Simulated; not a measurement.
# Hf (P6_3/mmc, 2 atoms in the cell) under uniaxial strain along c

Aim: how do the optical modes of Hf (P6_3/mmc, 2 atoms in the cell) shift and split under this strain?

Calculated with an electronic-structure code; DFT LDA, scalar-relativistic, plane waves, PAW; PAW set soft_1.

### Step 1. The starting structure

Symmetry: P6_3/mmc, No. 194, hexagonal system. The conventional cell has a = 3.197 Å, b = 3.197 Å, c = 5.058 Å, α = 90.00°, β = 90.00°, γ = 120.00°. Hf has 12 Hf at 3.13 to 3.20 Å nearest.

### Step 2. Relaxation

The cell and atoms are relaxed, since residual forces and stress would shift the frequencies.

input.yaml

```yaml
crystal:
  lattice:
    - [3.1967, 0.0, 0.0]
    - [-1.59835, 2.7684234083, 0.0]
    - [0.0, 0.0, 5.0578]
  atoms:
    - { symbol: Hf, position: [0.33333333, 0.66666667, 0.25] }
    - { symbol: Hf, position: [0.66666667, 0.33333333, 0.75] }
kpoints:
  mp_grid: { grid: [15, 15, 8] }
hamiltonian:
  xc: lda
  pseudopotentials: { kind: paw, paw: { folder: soft_1 }, xc_functional: pbe }
scf:
  occupations: { method: gaussian, width: 0.1 }
output:
  forces: true
  stress: true
  eigenvalues: true
  write_density: true
  write_potential: true
  elf: true
  volumetric_format: npy
relax:
  adjacent_minimum: "off"
  f_tol: 0.005
  max_steps: 80
  cell: { stress_tol: 0.05 }
```

Started as:

```bash
dft run input.yaml --threads 4 --pin off --max-ram 10240MiB --backend cpu --events-out ev --progress --plain --runs-dir out
```

Numbers of over 12 decimals in the logs are rounded to 6 here.

What it wrote:

```text
Engine: dft, aarch64-unknown-linux-gnu
Pseudopotentials: kind: paw
Pseudopotential: Hf, paw, valence charge 26, recommended cutoff 420 eV (normal), soft_1/Hf.paw
Functional definition: SPW92
  exchange = slater_x
  correlation = pw_c
Crystal: 2 atoms, lattice volume = 44.761 Å³
Basis set: ecut = 420 eV, 881 PW (Γ)
Bands: 32, of which v1, the nominal top of the filled ones, is band 26 counted from 1 (25 counted from 0)
Symmetry: 24 space group operations
Space group: P63/mmc (ITA 194), of the structure as read, at distance tolerance 3.6e-5 Å
k-points: 135 of 1800
Non-local potential: Hf, projectors of the file, l = 0: 3, l = 1: 2, l = 2: 2, l = 3: 3
PAW form: soft (Blöchl's): semilocal exchange-correlation on the pseudo side does not see the compensation charge
PAW frozen core: Hf, regenerated for the run's functional, and the local potential with it (the file was generated under x = pbe(κ = 0.804, μ = 0.219515), c = pbe(β = 0.066725))
PAW one-centre angular grid: Hf, 590 points (default); XC on 64 Gauss nodes
Initial density: superposition of atomic densities (chi_scale 0.1, normalization cell)
Initial wavefunctions: pseudopotential atomic-orbital guess
Functional: x = slater, c = lda
SCF iter   1: F=—  HF=-30955.146241 eV  |F-HF|=—  |Δ(HF+E_count)|=         —  Δρ=3.33e-2  dr2=6.13e-1  ethr=3.10e-3  ⟨swp⟩=5.4  Hψ=14992  notcnv=0  defer=1
preconditioner: auto → Kerker (q_TF=auto, 2.797 Å⁻¹)  [metal: Δε(μ)=0.018 eV  Ē_g=16.939 eV  σ=0.100 eV  W_gap=0.10  n_scr=22 (ndim 8)  ℏωp=38.5 eV  f_vac=0.000  D(μ)=1.40/eV (n_scr^D=8)]
SCF iter   2: F=—  HF=-30955.010770 eV  |F-HF|=—  |Δ(HF+E_count)|=   1.35e-1  Δρ=2.11e-2  dr2=2.46e-1  ethr=1.18e-3  ⟨swp⟩=2.4  Hψ=6790  notcnv=0  defer=165
SCF iter   3: F=—  HF=-30954.955744 eV  |F-HF|=—  |Δ(HF+E_count)|=   5.50e-2  Δρ=8.01e-3  dr2=3.31e-2  ethr=4.73e-4  ⟨swp⟩=2.1  Hψ=7400  notcnv=0  defer=161
SCF iter   4: F=—  HF=-30954.910315 eV  |F-HF|=—  |Δ(HF+E_count)|=   4.54e-2  Δρ=2.77e-3  dr2=1.79e-3  ethr=6.36e-5  ⟨swp⟩=2.1  Hψ=8341  notcnv=0  defer=161
SCF iter   5: F=—  HF=-30954.911630 eV  |F-HF|=—  |Δ(HF+E_count)|=   1.31e-3  Δρ=6.71e-4  dr2=1.87e-4  ethr=3.45e-6  ⟨swp⟩=2.2  Hψ=7507  notcnv=0  defer=161
SCF iter   6: F=—  HF=-30954.911694 eV  |F-HF|=—  |Δ(HF+E_count)|=   6.43e-5  Δρ=1.73e-4  dr2=1.20e-5  ethr=3.59e-7  ⟨swp⟩=2.1  Hψ=7720  notcnv=0  defer=161
SCF iter   7: F=—  HF=-30954.911707 eV  |F-HF|=—  |Δ(HF+E_count)|=   1.31e-5  Δρ=3.85e-5  dr2=6.96e-7  ethr=2.31e-8  ⟨swp⟩=2.4  Hψ=8210  notcnv=0  defer=161
SCF iter   8: F=-30954.911707 eV  HF=-30954.911707 eV  |F-HF|=1.16e-8  |Δ(HF+E_count)|=   3.78e-8  Δρ=6.96e-6  dr2=2.43e-8  ethr=1.92e-10  ⟨swp⟩=17.1  Hψ=42457  notcnv=0
SCF 1 converged in 8 iterations: F = -30954.911707 eV  dr2 = 2.43e-8
  Residual-converged pass: ⟨swp⟩=1.1  Hψ=4870  notcnv=0  max |occ|·‖R‖ = 7.0e-9 eV (tolerance 1.0e-8 eV)  dr2=2.43e-8  dr2_onsite=8.17e-9  max |Δocc| = 3.0e-10
  greatest PAW one-centre occupation: 0.998 electrons in one spin orbital (limit 2), on the Hf atom at site 1 (counted from 0), in its partial waves of l = 3
relax step   1: F+E_penalty+E_count = -30954.91170724 eV  Δ(F+E_penalty+E_count) = +0.000e0 eV  max|allowed force component| = 2.776e-16 eV/Å  Δτ_max = 0.0000 Å  P = -7.663 GPa  Ω = 44.761 Å³  (8 SCF iters, dr2 threshold 1.00e-7 eV, accepted)
Crystal: 2 atoms, lattice volume = 38.499 Å³
Basis set: ecut = 420 eV, 749 PW (Γ)
Initial density: handed on by an earlier stage of this run
Initial wavefunctions: those handed on with the density
iter 1 solved again at ethr=7.24e-6 eV; its pass at ethr=3.10e-3 eV (dr2=3.76e-3 eV) is discarded
SCF iter   1: F=—  HF=-30954.892671 eV  |F-HF|=—  |Δ(HF+E_count)|=         —  Δρ=4.98e-3  dr2=4.31e-3  ethr=7.24e-6  ⟨swp⟩=2.1  Hψ=24383  notcnv=0
preconditioner: auto → Kerker (q_TF=auto, 2.868 Å⁻¹)  [metal: Δε(μ)=0.006 eV  Ē_g=17.593 eV  σ=0.100 eV  W_gap=0.03  n_scr=22 (ndim 8)  ℏωp=41.5 eV  f_vac=0.000  D(μ)=1.72/eV (n_scr^D=22)]
SCF iter   2: F=—  HF=-30954.889762 eV  |F-HF|=—  |Δ(HF+E_count)|=   2.91e-3  Δρ=1.95e-3  dr2=7.11e-4  ethr=7.24e-6  ⟨swp⟩=2.0  Hψ=7501  notcnv=0
SCF iter   3: F=—  HF=-30954.889221 eV  |F-HF|=—  |Δ(HF+E_count)|=   5.41e-4  Δρ=1.03e-3  dr2=2.39e-4  ethr=1.37e-6  ⟨swp⟩=2.0  Hψ=7378  notcnv=0
SCF iter   4: F=—  HF=-30954.889182 eV  |F-HF|=—  |Δ(HF+E_count)|=   3.90e-5  Δρ=4.31e-4  dr2=5.77e-5  ethr=4.60e-7  ⟨swp⟩=2.0  Hψ=7807  notcnv=0
SCF iter   5: F=—  HF=-30954.889178 eV  |F-HF|=—  |Δ(HF+E_count)|=   4.10e-6  Δρ=6.34e-5  dr2=1.77e-6  ethr=1.11e-7  ⟨swp⟩=2.0  Hψ=4849  notcnv=0
SCF iter   6: F=—  HF=-30954.889180 eV  |F-HF|=—  |Δ(HF+E_count)|=   1.71e-6  Δρ=2.38e-5  dr2=3.00e-7  ethr=3.40e-9  ⟨swp⟩=2.4  Hψ=7914  notcnv=0
SCF iter   7: F=-30954.889180 eV  HF=-30954.889180 eV  |F-HF|=2.64e-9  |Δ(HF+E_count)|=   1.77e-7  Δρ=4.17e-6  dr2=5.81e-9  ethr=3.85e-10  ⟨swp⟩=9.8  Hψ=33085  notcnv=0
SCF 2 converged in 7 iterations: F = -30954.889180 eV  dr2 = 5.81e-9
relax step   2: F+E_penalty+E_count = -30954.88917951 eV  Δ(F+E_penalty+E_count) = +2.253e-2 eV  max|allowed force component| = 4.903e-16 eV/Å  Δτ_max = 0.0000 Å  P = +10.959 GPa  Ω = 38.499 Å³  energy of the carried Pulay correction = +1.460e-3 eV  (7 SCF iters, dr2 threshold 2.00e-7 eV, rejected (line search))
Crystal: 2 atoms, lattice volume = 41.950 Å³
Basis set: ecut = 420 eV, 833 PW (Γ)
iter 1 solved again at ethr=3.05e-6 eV; its pass at ethr=3.10e-3 eV (dr2=1.58e-3 eV) is discarded
SCF iter   1: F=—  HF=-30954.991197 eV  |F-HF|=—  |Δ(HF+E_count)|=         —  Δρ=3.03e-3  dr2=1.89e-3  ethr=3.05e-6  ⟨swp⟩=2.1  Hψ=24107  notcnv=0
preconditioner: auto → Kerker (q_TF=auto, 2.828 Å⁻¹)  [metal: Δε(μ)=0.015 eV  Ē_g=17.674 eV  σ=0.100 eV  W_gap=0.08  n_scr=22 (ndim 8)  ℏωp=39.7 eV  f_vac=0.000  D(μ)=1.55/eV (n_scr^D=10)]
SCF iter   2: F=—  HF=-30954.990036 eV  |F-HF|=—  |Δ(HF+E_count)|=   1.16e-3  Δρ=1.17e-3  dr2=2.84e-4  ethr=3.05e-6  ⟨swp⟩=2.0  Hψ=7761  notcnv=0
SCF iter   3: F=—  HF=-30954.989811 eV  |F-HF|=—  |Δ(HF+E_count)|=   2.25e-4  Δρ=6.09e-4  dr2=9.17e-5  ethr=5.46e-7  ⟨swp⟩=2.0  Hψ=7334  notcnv=0
SCF iter   4: F=—  HF=-30954.989800 eV  |F-HF|=—  |Δ(HF+E_count)|=   1.03e-5  Δρ=2.41e-4  dr2=1.83e-5  ethr=1.76e-7  ⟨swp⟩=2.0  Hψ=7827  notcnv=0
SCF iter   5: F=—  HF=-30954.989805 eV  |F-HF|=—  |Δ(HF+E_count)|=   4.77e-6  Δρ=3.88e-5  dr2=7.70e-7  ethr=3.51e-8  ⟨swp⟩=2.0  Hψ=7772  notcnv=0
SCF iter   6: F=—  HF=-30954.989803 eV  |F-HF|=—  |Δ(HF+E_count)|=   1.83e-6  Δρ=1.42e-5  dr2=1.28e-7  ethr=1.48e-9  ⟨swp⟩=2.0  Hψ=7832  notcnv=0
SCF iter   7: F=—  HF=-30954.989803 eV  |F-HF|=—  |Δ(HF+E_count)|=   6.13e-8  Δρ=2.34e-6  dr2=2.34e-9  ethr=2.47e-10  ⟨swp⟩=2.1  Hψ=7451  notcnv=0
SCF iter   8: F=—  HF=-30954.989803 eV  |F-HF|=—  |Δ(HF+E_count)|=  2.18e-10  Δρ=5.67e-7  dr2=9.19e-11  ethr=4.49e-12  ⟨swp⟩=2.2  Hψ=7809  notcnv=0
SCF iter   9: F=-30954.989803 eV  HF=-30954.989803 eV  |F-HF|=7.28e-12  |Δ(HF+E_count)|=  7.28e-12  Δρ=7.91e-8  dr2=1.75e-12  ethr=1.00e-12  ⟨swp⟩=7.7  Hψ=25859  notcnv=0
SCF 3 converged in 9 iterations: F = -30954.989803 eV  dr2 = 1.75e-12
relax step   3: F+E_penalty+E_count = -30954.98980330 eV  Δ(F+E_penalty+E_count) = -7.810e-2 eV  max|allowed force component| = 2.868e-16 eV/Å  Δτ_max = 0.0000 Å  P = -0.834 GPa  Ω = 41.950 Å³  energy of the carried Pulay correction = +6.294e-4 eV  (9 SCF iters, accepted)
[...]
relax step   4: F+E_penalty+E_count = -30954.99064394 eV  Δ(F+E_penalty+E_count) = -8.406e-4 eV  max|allowed force component| = 4.256e-16 eV/Å  Δτ_max = 0.0000 Å  P = +0.082 GPa  Ω = 41.632 Å³  energy of the carried Pulay correction = +7.032e-4 eV  (4 SCF iters, dr2 threshold 2.00e-7 eV, accepted)
[...]
relax step   5: F+E_penalty+E_count = -30954.99064555 eV  Δ(F+E_penalty+E_count) = -1.609e-6 eV  max|allowed force component| = 1.850e-16 eV/Å  Δτ_max = 0.0000 Å  P = +0.000 GPa  Ω = 41.660 Å³  energy of the carried Pulay correction = +6.966e-4 eV  (4 SCF iters, dr2 threshold 2.22e-8 eV, accepted)
Initial wavefunctions: pseudopotential atomic-orbital guess (no wavefunctions were taken with the density)
iter 1 solved again at ethr=3.10e-9 eV; its pass at ethr=3.10e-3 eV (dr2=1.61e-6 eV) is discarded
SCF iter   1: F=—  HF=-30954.990050 eV  |F-HF|=—  |Δ(HF+E_count)|=         —  Δρ=5.62e-5  dr2=1.67e-7  ethr=3.10e-9  ⟨swp⟩=4.8  Hψ=33268  notcnv=0
preconditioner: auto → Kerker (q_TF=auto, 2.831 Å⁻¹)  [metal: Δε(μ)=0.018 eV  Ē_g=17.604 eV  σ=0.100 eV  W_gap=0.10  n_scr=22 (ndim 8)  ℏωp=39.9 eV  f_vac=0.000  D(μ)=1.53/eV (n_scr^D=10)]
SCF iter   2: F=—  HF=-30954.990048 eV  |F-HF|=—  |Δ(HF+E_count)|=   1.32e-6  Δρ=5.29e-5  dr2=6.23e-7  ethr=3.21e-10  ⟨swp⟩=3.6  Hψ=10649  notcnv=0
SCF iter   3: F=—  HF=-30954.990048 eV  |F-HF|=—  |Δ(HF+E_count)|=   1.63e-7  Δρ=2.66e-5  dr2=1.39e-7  ethr=3.21e-10  ⟨swp⟩=2.2  Hψ=8021  notcnv=0
SCF iter   4: F=—  HF=-30954.990048 eV  |F-HF|=—  |Δ(HF+E_count)|=   3.36e-8  Δρ=5.76e-6  dr2=8.38e-9  ethr=2.66e-10  ⟨swp⟩=3.0  Hψ=7581  notcnv=0
SCF iter   5: F=—  HF=-30954.990048 eV  |F-HF|=—  |Δ(HF+E_count)|=   1.93e-9  Δρ=1.02e-6  dr2=2.46e-10  ethr=1.61e-11  ⟨swp⟩=2.0  Hψ=7856  notcnv=0
SCF iter   6: F=-30954.990048 eV  HF=-30954.990048 eV  |F-HF|=1.82e-11  |Δ(HF+E_count)|=  4.73e-11  Δρ=1.23e-7  dr2=4.70e-12  ethr=1.00e-12  ⟨swp⟩=6.2  Hψ=27358  notcnv=0
SCF 6 converged in 6 iterations: F = -30954.990048 eV  dr2 = 4.70e-12
relax step   6: F+E_penalty+E_count = -30954.99004803 eV  Δ(F+E_penalty+E_count) = +5.975e-4 eV  max|allowed force component| = 1.758e-16 eV/Å  Δτ_max = 0.0000 Å  P = -0.011 GPa  Ω = 41.660 Å³  stress off target by 2.38e-2 GPa  SCF on the basis re-selected at this cell (its energy is not comparable with the rows above)  (6 SCF iters)
basis re-selected at this cell: Δ(F+E_penalty+E_count) = +5.975e-4 eV, ΔP = -0.011 GPa vs the last step (what re-selecting the basis moved, of the pressure what is left beyond the Pulay correction that the steps carried, after the strain that the cell walked since its last selection, with what the two solves' SCF thresholds leave and, on support functions, any second-order correction that the steps lacked; it is no m [...]
SCF converged after 6 iterations
Free energy (F): -30954.990048 eV
Harris-Foulkes:  -30954.990048 eV  (|F-HF|=1.82e-11)
Internal energy: -30954.982380 eV  (E = F + TS)
E sigma→0 (E₀):  -30954.986214 eV
Entropy (-TS):   -0.007668 eV (-3.834 meV/atom)
Fermi energy:    19.307181 eV
--- Per-component energies (eV) ---
  E_band       = 46.373976
  E_kinetic    = 824.992638
  E_local      = -12269.483634  (includes V_loc(G=0)·N_el)
  E_nonlocal   = 142.818579
  E_hartree    = 5996.643135
  E_xc         = -530.968341
  E_vxc        = -512.676110  (∫ρ·V_xc dr)
  E_paw        = -14907.599368  (= ΣΔE_a)
  E_vpaw       = -132.564297  (= ΣTr[D̂ρ^β])
  E_aug_tail   = 0.000228  (compensation charges beyond the density's cutoff)
  E_ewald      = -10216.299793
  E_core_change = 4.914176  (= ΣΔE_core)
  E_smearing   = -0.007668  (= −TS)
  E_closure    = -0.000000  (closes the sum)
  Σ components = -30954.990048   (vs F -30954.990048, Δ=0.00e0)
--- Forces (eV/Å), atoms counted from 1 ---
  atom   1  Hf    -0.00000000     0.00000000    -0.00000000
  atom   2  Hf     0.00000000    -0.00000000     0.00000000
  max |Σ_I F_I| component: 7.40e-17 eV/Å
--- Stress (GPa, compression-positive) ---
       -0.003912       0.000000       0.000000
        0.000000      -0.003912      -0.000000
        0.000000      -0.000000      -0.023813
  P = ⅓ Tr σ = -0.0105 GPa (-0.105 kbar)
--- Band table (eV; the first three rows and the last of 135) ---
  k-point 0: bands = [... 22 lower, 11.7062, 15.3481, 20.3324, 20.4136, 20.4136, 20.7160, 21.3055, 21.3055, ... 2 higher]
  k-point 1: bands = [... 22 lower, 11.8637, 15.2962, 20.0721, 20.3229, 20.3229, 20.5838, 21.1753, 21.1753, ... 2 higher]
  k-point 2: bands = [... 22 lower, 12.3167, 15.0758, 19.5751, 20.1931, 20.1931, 20.2328, 20.8707, 20.8707, ... 2 higher]
  k-point 134: bands = [... 22 lower, 17.3648, 17.3648, 17.7603, 17.7603, 19.2163, 19.2163, 21.8737, 21.8737, ... 2 higher]
--- Relaxed structure (5 steps of the walk, 4 accepted, 1 SCFs on fresh bases) ---
  F+E_penalty+E_count = -30954.99004803 eV   max|allowed force component| = 1.758e-16 eV/Å   (the final SCF, on the basis selected at the relaxed cell)
  cell:  # Å, volume = 41.6602 Å³
    - [3.120772, 0, 0]
    - [-1.560386, 2.702667, -2.4167814310844895e-18]
    - [0, -4.415364024715586e-18, 4.939313]
  atoms:
    - { symbol: Hf, position: [0.333333, 0.666667, 0.25] }
    - { symbol: Hf, position: [0.666667, 0.333333, 0.75] }
```

Run time: 17 s. Hardware: 4 threads of Arm Neoverse V1, shared host; peak memory 0.46 GiB.

Step by step:

```csv
step,energy less that of the first step (eV),largest force component (eV/Å),pressure (GPa),volume (Å³)
1,0.0000,0.0000,-7.66,44.76
2,0.0225,0.0000,10.96,38.50
3,-0.0781,0.0000,-0.83,41.95
4,-0.0789,0.0000,0.08,41.63
5,-0.0789,0.0000,0.00,41.66
6*,-0.0783,0.0000,-0.01,41.66
```

Relaxation steps marked * repeat the geometry before them on a plane-wave basis chosen anew for their cell, so energy and pressure can jump there. Relaxation step 2 was tried and not accepted.

Forces are held to the 24 operations that the run works with; a distortion that breaks them can't arise in this run.

```csv
"conventional cell, symmetrised",before,after,change
a (Å),3.197,3.121,-2.4 %
b (Å),3.197,3.121,-2.4 %
c (Å),5.058,4.939,-2.3 %
volume (Å³/atom),22.38,20.83,-6.9 %
```

Final coordinates:

```xyz
2
Lattice="3.1208 0.0000 0.0000 -1.5604 2.7027 0.0000 0.0000 0.0000 4.9393" Properties=species:S:1:pos:R:3 pbc="T T T"
Hf    0.0000    1.8018    1.2348
Hf    1.5604    0.9009    3.7045
```

Numbers from this step:

```yaml
pressure: -0.01055 GPa
volume_per_atom: 20.83 Å³
gap_on_the_k_mesh: 0 eV
```

Electrostatic potential energy in the ac plane at fractional y = 0.333, with atoms of Hf within 0.2 Å of it. With pseudopotentials it is smooth inside the atoms' cores, unlike the true potential.

Values in eV, 22 rows by 16 columns, each cell a mean:
```
 18  19  20  20  20  19  17  14  11   8   6   6   7  10  13  16
 16  19  20  20  19  17  14   8   2  -4  -7  -8  -5   0   6  12
 13  17  19  19  18  15   9   0  -9 -13 -14 -14 -14 -11  -3   6
 10  16  18  18  17  12   4  -8 -14 -13 -10  -9 -12 -15 -11   0
  8  15  17  18  16  11   0 -12 -15  -9  -2  -1  -6 -14 -14  -4
  8  14  17  18  16  10   0 -12 -15  -8  -1   0  -6 -14 -14  -4
 10  15  18  18  16  12   3  -9 -15 -13  -8  -8 -11 -15 -12  -1
 13  17  19  19  18  15   8  -1 -10 -14 -14 -14 -14 -12  -5   6
 16  18  20  20  19  17  13   8   1  -5  -8  -9  -6  -1   6  12
 18  19  20  20  20  18  17  14  11   7   5   5   7  10  13  16
 19  19  19  19  19  19  18  17  16  15  14  14  15  16  17  18
 18  18  17  17  17  18  18  18  19  18  18  18  19  19  19  18
 16  15  14  14  14  16  17  18  19  20  20  20  20  20  19  18
 13  11   9   9  10  12  15  17  19  20  21  21  21  20  18  16
 10   6   3   3   5   8  12  16  18  20  21  21  20  19  17  14
  8   3   0  -1   1   5  10  15  18  20  21  21  20  19  16  12
  8   3   0  -1   1   5  10  15  18  20  21  21  20  19  16  12
 10   6   3   2   4   8  12  16  18  20  21  21  20  19  17  14
 13  10   8   8   9  11  14  17  19  20  21  21  21  20  18  16
 16  14  13  13  14  15  17  18  19  20  20  20  20  20  19  17
 18  17  17  17  17  18  18  19  19  19  19  19  19  19  19  18
 19  19  19  19  19  19  18  18  17  16  15  15  16  17  17  18
```
Columns run along a (3.1 Å; values clipped at the 3rd and 97th percentile), rows up along c (4.9 Å). Atoms in or near the plane, at fractional coordinates: Hf at (0.67, 0.75).

Valence density in the ac plane at fractional y = 0.333, with atoms of Hf within 0.2 Å of it. It is the smooth field of the valence electrons, not physical close to the nuclei.

Ten steps, logarithmic in the rise over the least value, from '_' (0 e/Å³) to '@' (54 e/Å³):
```
____________________....________
________________....::::::..____
______________..::--======::..__
____________..::==**####**==::..
____________..--++##%%@@%%**==::
..__________..--**%%@@@@@@##==::
____________..--**%%@@@@%%**==::
____________..::++##%%%%##++--..
______________..--==++**++--::..
______________....::----::::..__
__________________........______
________________________________
________________________________
________________________________
________________________________
________________________________
__........______________________
__..........____________________
......::....____________________
__..........____________________
____......______________________
________________________________
________________________________
________________________________
________________________________
```
Columns run along a (3.1 Å), rows up along c (4.9 Å). Atoms in or near the plane, at fractional coordinates: Hf at (0.67, 0.75).

ELF in the ac plane at fractional y = 0.333, with atoms of Hf within 0.2 Å of it. It is the smooth field of the valence electrons, not physical close to the nuclei.

Ten even steps from '_' (0.14) to '@' (0.86):
```
..--====--::______........______
__::====::..____..--==++==::____
__..----..____::==##%%%%##++--__
____::::..__..==##@@@@@@@@%%++::
____....____::**%%@@@@@@@@@@##--
..__....____--##@@@@@@@@@@@@%%==
..__....____--**@@@@@@@@@@@@##==
____..::____::++%%@@@@@@@@%%**--
____::--..____--**%%@@@@%%##==..
__..----::____..--++******==..__
..::====--..______::----::..____
::--------::..________..______..
::..........::::::::::::::::::::
..__________..::--==++++====--..
______________::==++**##**==::..
______..______..--**####**==::__
__..::::....__..--++####**==..__
..::----::..__..::++####**--..__
..::------..__..::++####**--..__
__..::--::..__..--++####**--..__
____......____..--++####**==..__
______________..==**####**==::__
____________..::==++****++==--..
..............::------------::::
::::::::::::....................
```
Columns run along a (3.1 Å), rows up along c (4.9 Å). Atoms in or near the plane, at fractional coordinates: Hf at (0.67, 0.75).

In this step the volume went from 22.38 to 20.83 Å³/atom.

(Part 1 of 3 ends here.)

[Logs are printed without paths, hosts, clocks, repeated set-up lines and the standing remarks that a program may print on its own settings, such as how far it seeks lower states.]

[Hosts, paths, dates, database ids (printed as entryN), source tags and the programs' standing remarks are cut or masked in the printed files.]
